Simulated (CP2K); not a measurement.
Consider 4-vinylpyridine at its PBE geometry (Å).

```xyz
15

C    -2.4749    1.0068    0.0548
C    -1.7040   -0.0663   -0.1856
C    -0.2431   -0.1489   -0.0665
C     0.5783    0.9224    0.3302
C     1.9574    0.7385    0.4055
N     2.5868   -0.4191    0.1196
C     1.7991   -1.4431   -0.2525
C     0.4092   -1.3589   -0.3584
H    -3.5558    0.9534   -0.0669
H    -2.0653    1.9644    0.3776
H    -2.1884   -0.9932   -0.5060
H     0.1548    1.8949    0.5787
H     2.6029    1.5641    0.7156
H     2.3099   -2.3833   -0.4768
H    -0.1668   -2.2317   -0.6694
```

Method: CP2K XAS_TDP, all-electron GAPW, PBEh(45%), aug-cc-pVDZ, TDA, no relativity.

**Question.** Where do the N K-edge lines lie, and how strong are they?

Leading lines: N6 394.66 eV. The leading line of an atom is its first one with 35 % of the strongest within 2.5 eV of its lowest line over the strength cut. 

The first six lines of each atom computed with a strength over 0.0015:

| atom | energy (eV) | states | strength, one atom |
| --- | --- | --- | --- |
| N6 (bonded to 2 C) | 394.66 | 1 | 0.0493 |
|  | 399.62 | 1 | 0.0058 |
|  | 401.26 | 1 | 0.0016 |
|  | 402.02 | 1 | 0.0044 |
|  | 402.19 | 1 | 0.0046 |
|  | 402.26 | 2 | 0.0040 |

Lines are vertical, at one geometry, with no vibrational structure. Without a correction of the core level, line positions, and the gaps between valence and Rydberg lines, follow the share of exact exchange. At this level such K lines come out 3 to 6 eV under measured ones. These values hold no scalar relativity, about 0.2 eV for N 1s. Rydberg lines, and the discretised continuum above threshold, depend on the basis and the box.

Run time: 2.2 min on 2 threads of Arm Neoverse V2, shared host (CP2K, core-level spectrum, PBEh(45%), all-electron, C7H7N, 15 atoms, basis aug-cc-pVDZ).

[Banner, clock and machine lines of the logs are left out without a mark of their own.]

[Logs are printed without paths, hosts, clocks, repeated set-up lines and the standing remarks that a program may print on its own settings, such as how far it seeks lower states.]

[Hosts, paths, dates, database ids (printed as entryN), source tags and the programs' standing remarks are cut or masked in the printed files.]
